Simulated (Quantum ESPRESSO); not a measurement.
# SrW (Pm-3m): what goes wrong in a phonon run, part 2 of 2

What do faulty inputs do to a phonon run on SrW (Pm-3m)?

Quantum ESPRESSO 7.5; DFT LDA, scalar-relativistic, plane waves, PseudoDojo norm-conserving pseudopotentials.

So far. Step 3 (Phonons on a q mesh): The acoustic modes at Γ come out as far as 0.8 cm⁻¹ from zero, where they should vanish, a small numerical error.

The structure was built from a prototype and need not be the compound's stable phase.

## Step 5: Self-consistent run for the response: a cutoff far too low

A fault is put into the input on purpose.

scf.in reads:

```
&control
   calculation = 'scf'
   prefix = 'x'
   outdir = './tmp'
   pseudo_dir = './pseudo'
   tprnfor = .true.
   tstress = .true.
/
&system
   ibrav = 0
   nat = 2
   ntyp = 2
   ecutwfc = 6.0
   occupations = 'smearing'
   smearing = 'mp'
   degauss = 0.02
/
&electrons
   conv_thr = 1.0d-10
   mixing_beta = 0.7
   electron_maxstep = 60
/
ATOMIC_SPECIES
 Sr     87.6200  Sr.upf
 W     183.8400  W.upf
CELL_PARAMETERS angstrom
     3.563210108    0.000000000    0.000000000
     0.000000000    3.563210108    0.000000000
     0.000000000    0.000000000    3.563210108
ATOMIC_POSITIONS crystal
 Sr     0.000000000   0.000000000   0.000000000
 W      0.500000000   0.500000000   0.500000000
K_POINTS automatic
 8 8 8 0 0 0
```

Started as:

```
> OMP_NUM_THREADS=1 mpirun -n 4 pw.x -nk 4 -in scf.in > scf.out
```

What it wrote:

```text
[banners, grids, parts of the stress and lines that vanish by symmetry left out]
[banner, memory and clock lines left out]
Program PWSCF v.7.5

[...]
kinetic-energy cutoff     =       6.0000  Ry
     charge density cutoff     =      24.0000  Ry
     scf convergence threshold =      1.0E-10
[...]
Exchange-correlation= SLA  PW   NOGX NOGC
                           (   1   4   0   0   0   0   0)
[...]
48 Sym. Ops., with inversion, found
[...]
number of k points=    35  Methfessel-Paxton smearing, width (Ry)=  0.0200
[...]
End of self-consistent calculation
[...]
the Fermi energy is    16.7884 ev
!    total energy              =    -204.94668433 Ry
[...]
convergence has been achieved in   9 iterations
[...]
atom    1 type  1   force =     0.00000000    0.00000000    0.00000000
     atom    2 type  2   force =     0.00000000    0.00000000    0.00000000
     Total force =     0.000000     Total SCF correction =     0.000000
[...]
total   stress  (Ry/bohr**3)                   (kbar)     P=    -8650.17
[...]
XML data file, charge density, pseudopotentials, collected wavefunctions
```

Elapsed: 0.89 s, on 4 MPI ranks of Arm Neoverse V1, shared host.

The run ended normally, but on settings that are not sound.

The fault: a cutoff far too low; the pressure is -865.0 GPa against 0.004 GPa in the sound run.

The basis can't describe the potentials; the cutoff belongs at or above the value recommended for the files.

## Step 6: Response at one wavevector: a cutoff far too low

The response is run on the faulty ground state of the step before.

It starts from a fresh copy of the ground state of step 5.

ph.in reads:

```
phonons
&inputph
   prefix = 'x'
   outdir = './tmp'
   fildyn = 'b.dyn'
   tr2_ph = 1.0d-18
   alpha_mix(1) = 0.4
   nmix_ph = 8
   niter_ph = 50
/
0.500000000000 0.000000000000 0.000000000000
```

Started as:

```
> OMP_NUM_THREADS=1 mpirun -n 4 ph.x -nk 4 -in ph.in > ph.out
```

What it wrote:

```text
[banners, grids, parts of the stress and lines that vanish by symmetry left out]
[banner, memory and clock lines left out]
Program PHONON v.7.5

     ./tmp/x.save/

     IMPORTANT: XC functional enforced from input :
     Exchange-correlation= PW
                           (   1   4   0   0   0   0   0)
     Any further DFT definition will be discarded
     Please, verify this is what you really want

     G-vector sticks info

     Check: negative core charge=   -0.003660
     Reading collected, re-writing distributed wavefunctions in ./tmp/

     Number and degeneracy of irreps per q-point
       N         xq(1)         xq(2)         xq(3)   N irreps
       1   0.500000000   0.000000000   0.000000000       4
        1   2   1   2

     Calculation of q =    0.5000000   0.0000000   0.0000000

     G-vector sticks info

     Title:
     phonons

     bravais-lattice index     =            0
     lattice parameter (alat)  =       6.7335  a.u.
     unit-cell volume          =     305.2958 (a.u.)^3
     number of atoms/cell      =            2
     number of atomic types    =            2
     number of electrons       =        24.00
     number of Kohn-Sham states=           16
     kinetic-energy cutoff     =       6.0000  Ry
     charge density cutoff     =      24.0000  Ry
     Exchange-correlation= PW
                           (   1   4   0   0   0   0   0)

     celldm(1)=   6.733491  celldm(2)=   0.000000  celldm(3)=   0.000000
     celldm(4)=   0.000000  celldm(5)=   0.000000  celldm(6)=   0.000000

     crystal axes: (cart. coord. in units of alat)
               a(1) = (   1.000000   0.000000   0.000000 )
               a(2) = (   0.000000   1.000000   0.000000 )
               a(3) = (   0.000000   0.000000   1.000000 )

     reciprocal axes: (cart. coord. in units 2 pi/alat)
               b(1) = (  1.000000  0.000000  0.000000 )
               b(2) = (  0.000000  1.000000  0.000000 )
               b(3) = (  0.000000  0.000000  1.000000 )

     PseudoPot. # 1 for Sr read from file:
     ./pseudo/Sr.upf
     Pseudo is Norm-conserving + core correction, Zval = 10.0
     Using radial grid of 1812 points,  6 beta functions with:
                l(1) =   0
                l(2) =   0
                l(3) =   1
                l(4) =   1
                l(5) =   2
                l(6) =   2

     PseudoPot. # 2 for W  read from file:
     ./pseudo/W.upf
     Pseudo is Norm-conserving + core correction, Zval = 14.0
     Using radial grid of 1380 points,  8 beta functions with:
                l(1) =   0
                l(2) =   0
                l(3) =   1
                l(4) =   1
                l(5) =   2
                l(6) =   2
                l(7) =   3
                l(8) =   3

     atomic species   valence    mass     pseudopotential
     Sr               10.00    87.62000     Sr( 1.00)
     W                14.00   183.84000     W ( 1.00)

     48 Sym. Ops., with inversion, found

   Cartesian axes

     site n.     atom                  positions (alat units)
         1        Sr     tau(   1) = (   0.0000000   0.0000000   0.0000000  )
         2        W      tau(   2) = (   0.5000000   0.5000000   0.5000000  )

     number of k points=   150  Methfessel-Paxton smearing, width (Ry)=  0.0200

     Number of k-points >= 100: set verbosity='high' to print them.

     Dense  grid:      619 G-vectors     FFT dimensions: (  12,  12,  12)

     Check: negative core charge=   -0.003660

     The potential is recalculated from file :
     .x.save/charge-density

     Starting wfcs are   15 atomic +    1 random wfcs

     Band Structure Calculation
     Davidson diagonalization with overlap

     ethr =  4.17E-11,  avg # of iterations = 10.7

     End of band structure calculation

     Number of k-points >= 100: set verbosity='high' to print the bands.

     the Fermi energy is    16.7884 ev

     Writing config to output data dir .x.save/ :
     XML data file

     phonons

     bravais-lattice index     =            0
     lattice parameter (alat)  =       6.7335  a.u.
     unit-cell volume          =     305.2958 (a.u.)^3
     number of atoms/cell      =            2
     number of atomic types    =            2
     kinetic-energy cut-off    =       6.0000  Ry
     charge density cut-off    =      24.0000  Ry
     convergence threshold     =      1.0E-18
     beta                      =       0.4000
     number of iterations used =            8
     Exchange-correlation= PW
                           (   1   4   0   0   0   0   0)

     celldm(1)=    6.73349  celldm(2)=    0.00000  celldm(3)=    0.00000
     celldm(4)=    0.00000  celldm(5)=    0.00000  celldm(6)=    0.00000

     crystal axes: (cart. coord. in units of alat)
               a(1) = (  1.0000  0.0000  0.0000 )
               a(2) = (  0.0000  1.0000  0.0000 )
               a(3) = (  0.0000  0.0000  1.0000 )

     reciprocal axes: (cart. coord. in units 2 pi/alat)
               b(1) = (  1.0000  0.0000  0.0000 )
               b(2) = (  0.0000  1.0000  0.0000 )
               b(3) = (  0.0000  0.0000  1.0000 )

     Atoms inside the unit cell:

     Cartesian axes

     site n.  atom      mass           positions (alat units)
        1  Sr     87.6200   tau(    1) = (    0.00000    0.00000    0.00000  )
        2  W     183.8400   tau(    2) = (    0.50000    0.50000    0.50000  )

     Computing dynamical matrix for
                    q = (   0.5000000   0.0000000   0.0000000 )

     17 Sym.Ops. (with q -> -q+G )

     G cutoff =   27.5634  (    619 G-vectors)     FFT grid: ( 12, 12, 12)

     number of k points=   150  Methfessel-Paxton smearing, width (Ry)=  0.0200

     PseudoPot. # 1 for Sr read from file:
     ./pseudo/Sr.upf
     Pseudo is Norm-conserving + core correction, Zval = 10.0
     Using radial grid of 1812 points,  6 beta functions with:
[...]
PseudoPot. # 2 for W  read from file:
     ./pseudo/W.upf
     Pseudo is Norm-conserving + core correction, Zval = 14.0
     Using radial grid of 1380 points,  8 beta functions with:
[...]
l(2) =   0
                l(3) =   1
                l(4) =   1
                l(5) =   2
                l(6) =   2
                l(7) =   3
                l(8) =   3

     Mode symmetry, D_4h(4/mmm) point group:

     Atomic displacements:
     There are    4 irreducible representations

     Representation     1      1 modes -  To be done

     Representation     2      2 modes -  To be done

     Representation     3      1 modes -  To be done

     Representation     4      2 modes -  To be done

     Message from routine init_vloc:
     Interpolation table for Vloc re-allocated

     Alpha used in Ewald sum =   0.2000

     Representation #   1 mode #   1

     Self-consistent Calculation

      iter #   1   av.it.:   7.0
      thresh= 1.000E-02 alpha_mix =  0.400 |ddv_scf|^2 =  6.148E-02

      iter #   2   av.it.:   7.8
      thresh= 1.000E-02 alpha_mix =  0.400 |ddv_scf|^2 =  1.943E-01

      iter #   3   av.it.:   7.4
      thresh= 1.000E-02 alpha_mix =  0.400 |ddv_scf|^2 =  4.632E-05

      iter #   4   av.it.:   7.0
      thresh= 6.806E-04 alpha_mix =  0.400 |ddv_scf|^2 =  2.979E-06

      iter #   5   av.it.:   7.0
      thresh= 1.726E-04 alpha_mix =  0.400 |ddv_scf|^2 =  2.328E-07

      iter #   6   av.it.:   7.2
      thresh= 4.825E-05 alpha_mix =  0.400 |ddv_scf|^2 =  1.015E-08

      iter #   7   av.it.:   7.0
      thresh= 1.008E-05 alpha_mix =  0.400 |ddv_scf|^2 =  1.123E-11

      iter #   8   av.it.:   7.6
      thresh= 3.351E-07 alpha_mix =  0.400 |ddv_scf|^2 =  1.565E-12

      iter #   9   av.it.:   7.3
      thresh= 1.251E-07 alpha_mix =  0.400 |ddv_scf|^2 =  6.251E-15

      iter #  10   av.it.:   7.5
      thresh= 7.906E-09 alpha_mix =  0.400 |ddv_scf|^2 =  5.810E-16

      iter #  11   av.it.:   7.4
      thresh= 2.410E-09 alpha_mix =  0.400 |ddv_scf|^2 =  2.786E-18

      iter #  12   av.it.:   7.7
      thresh= 1.669E-10 alpha_mix =  0.400 |ddv_scf|^2 =  1.346E-19

     End of self-consistent calculation

     Convergence has been achieved

     Representation #   2 modes #   2   3

     Self-consistent Calculation

      iter #   1   av.it.:   6.3
      thresh= 1.000E-02 alpha_mix =  0.400 |ddv_scf|^2 =  8.691E-05

      iter #   2   av.it.:   8.0
      thresh= 9.323E-04 alpha_mix =  0.400 |ddv_scf|^2 =  6.811E-06

[...]
End of self-consistent calculation

     Convergence has been achieved

     Representation #   3 mode #   4

     Self-consistent Calculation

[...]
End of self-consistent calculation

     Convergence has been achieved

     Representation #   4 modes #   5   6

     Self-consistent Calculation

[...]
iter #   4   av.it.:   8.1
      thresh= 9.130E-05 alpha_mix =  0.400 |ddv_scf|^2 =  1.971E-08

      iter #   5   av.it.:   8.9
      thresh= 1.404E-05 alpha_mix =  0.400 |ddv_scf|^2 =  3.245E-10

      iter #   6   av.it.:   7.2
      thresh= 1.801E-06 alpha_mix =  0.400 |ddv_scf|^2 =  3.369E-11

      iter #   7   av.it.:   7.5
      thresh= 5.804E-07 alpha_mix =  0.400 |ddv_scf|^2 =  6.473E-14

      iter #   8   av.it.:   8.4
      thresh= 2.544E-08 alpha_mix =  0.400 |ddv_scf|^2 =  7.851E-16

      iter #   9   av.it.:   8.0
      thresh= 2.802E-09 alpha_mix =  0.400 |ddv_scf|^2 =  2.905E-17

      iter #  10   av.it.:   8.9
      thresh= 5.390E-10 alpha_mix =  0.400 |ddv_scf|^2 =  6.638E-20

     End of self-consistent calculation

     Convergence has been achieved

     Number of q in the star =    3
     List of q in the star:
          1   0.500000000   0.000000000   0.000000000
          2   0.000000000   0.000000000   0.500000000
          3   0.000000000   0.500000000   0.000000000

     Diagonalizing the dynamical matrix

     q = (    0.500000000   0.000000000   0.000000000 )

 **************************************************************************
     freq (    1) =      -5.414068 [THz] =    -180.593872 [cm-1]
     freq (    2) =      -4.312687 [THz] =    -143.855740 [cm-1]
     freq (    3) =      -4.312687 [THz] =    -143.855740 [cm-1]
     freq (    4) =       6.524063 [THz] =     217.619310 [cm-1]
     freq (    5) =       6.524063 [THz] =     217.619310 [cm-1]
     freq (    6) =       7.095261 [THz] =     236.672434 [cm-1]
 **************************************************************************

     Mode symmetry, D_4h(4/mmm) point group:

     freq (   1-   1) =       -180.6  [cm-1]   --> A_1g X_1  M_1
     freq (   2-   3) =       -143.9  [cm-1]   --> E_g  X_5  M_5
     freq (   4-   5) =        217.6  [cm-1]   --> E_u  X_5' M_5'
     freq (   6-   6) =        236.7  [cm-1]   --> A_2u X_4' M_4'
```

Run time: 5.7 s. Hardware: 4 MPI ranks.

The run ended normally, but on settings that are not sound.

The fault: a cutoff far too low; the modes run from -181 to 237 cm⁻¹, where the sound run has -110 to 170 cm⁻¹.

The basis can't describe the potentials; the cutoff belongs at or above the value recommended for the files.

## Step 7: Results

```json
{
 "A needlessly tight threshold (ph.x)": "cut off at the time limit",
 "A cutoff far too low (pw.x)": "ran to the end; the pressure is -865.0 GPa against 0.004 GPa in the sound run",
 "A cutoff far too low (ph.x)": "ran to the end; the modes run from -181 to 237 cm⁻¹, where the sound run has -110 to 170 cm⁻¹"
}
```

What this shows: It runs on without an error for a cutoff far too low; there the results, not the exit status, have to be read. With a needlessly tight threshold the run met its time limit without a result.

[Host names and launcher messages were left out of these logs when they were recorded.]

[Logs are printed without paths, hosts, clocks, repeated set-up lines and the standing remarks that a program may print on its own settings, such as how far it seeks lower states.]

[Hosts, paths, dates, database ids (printed as entryN), source tags and the programs' standing remarks are cut or masked in the printed files.]
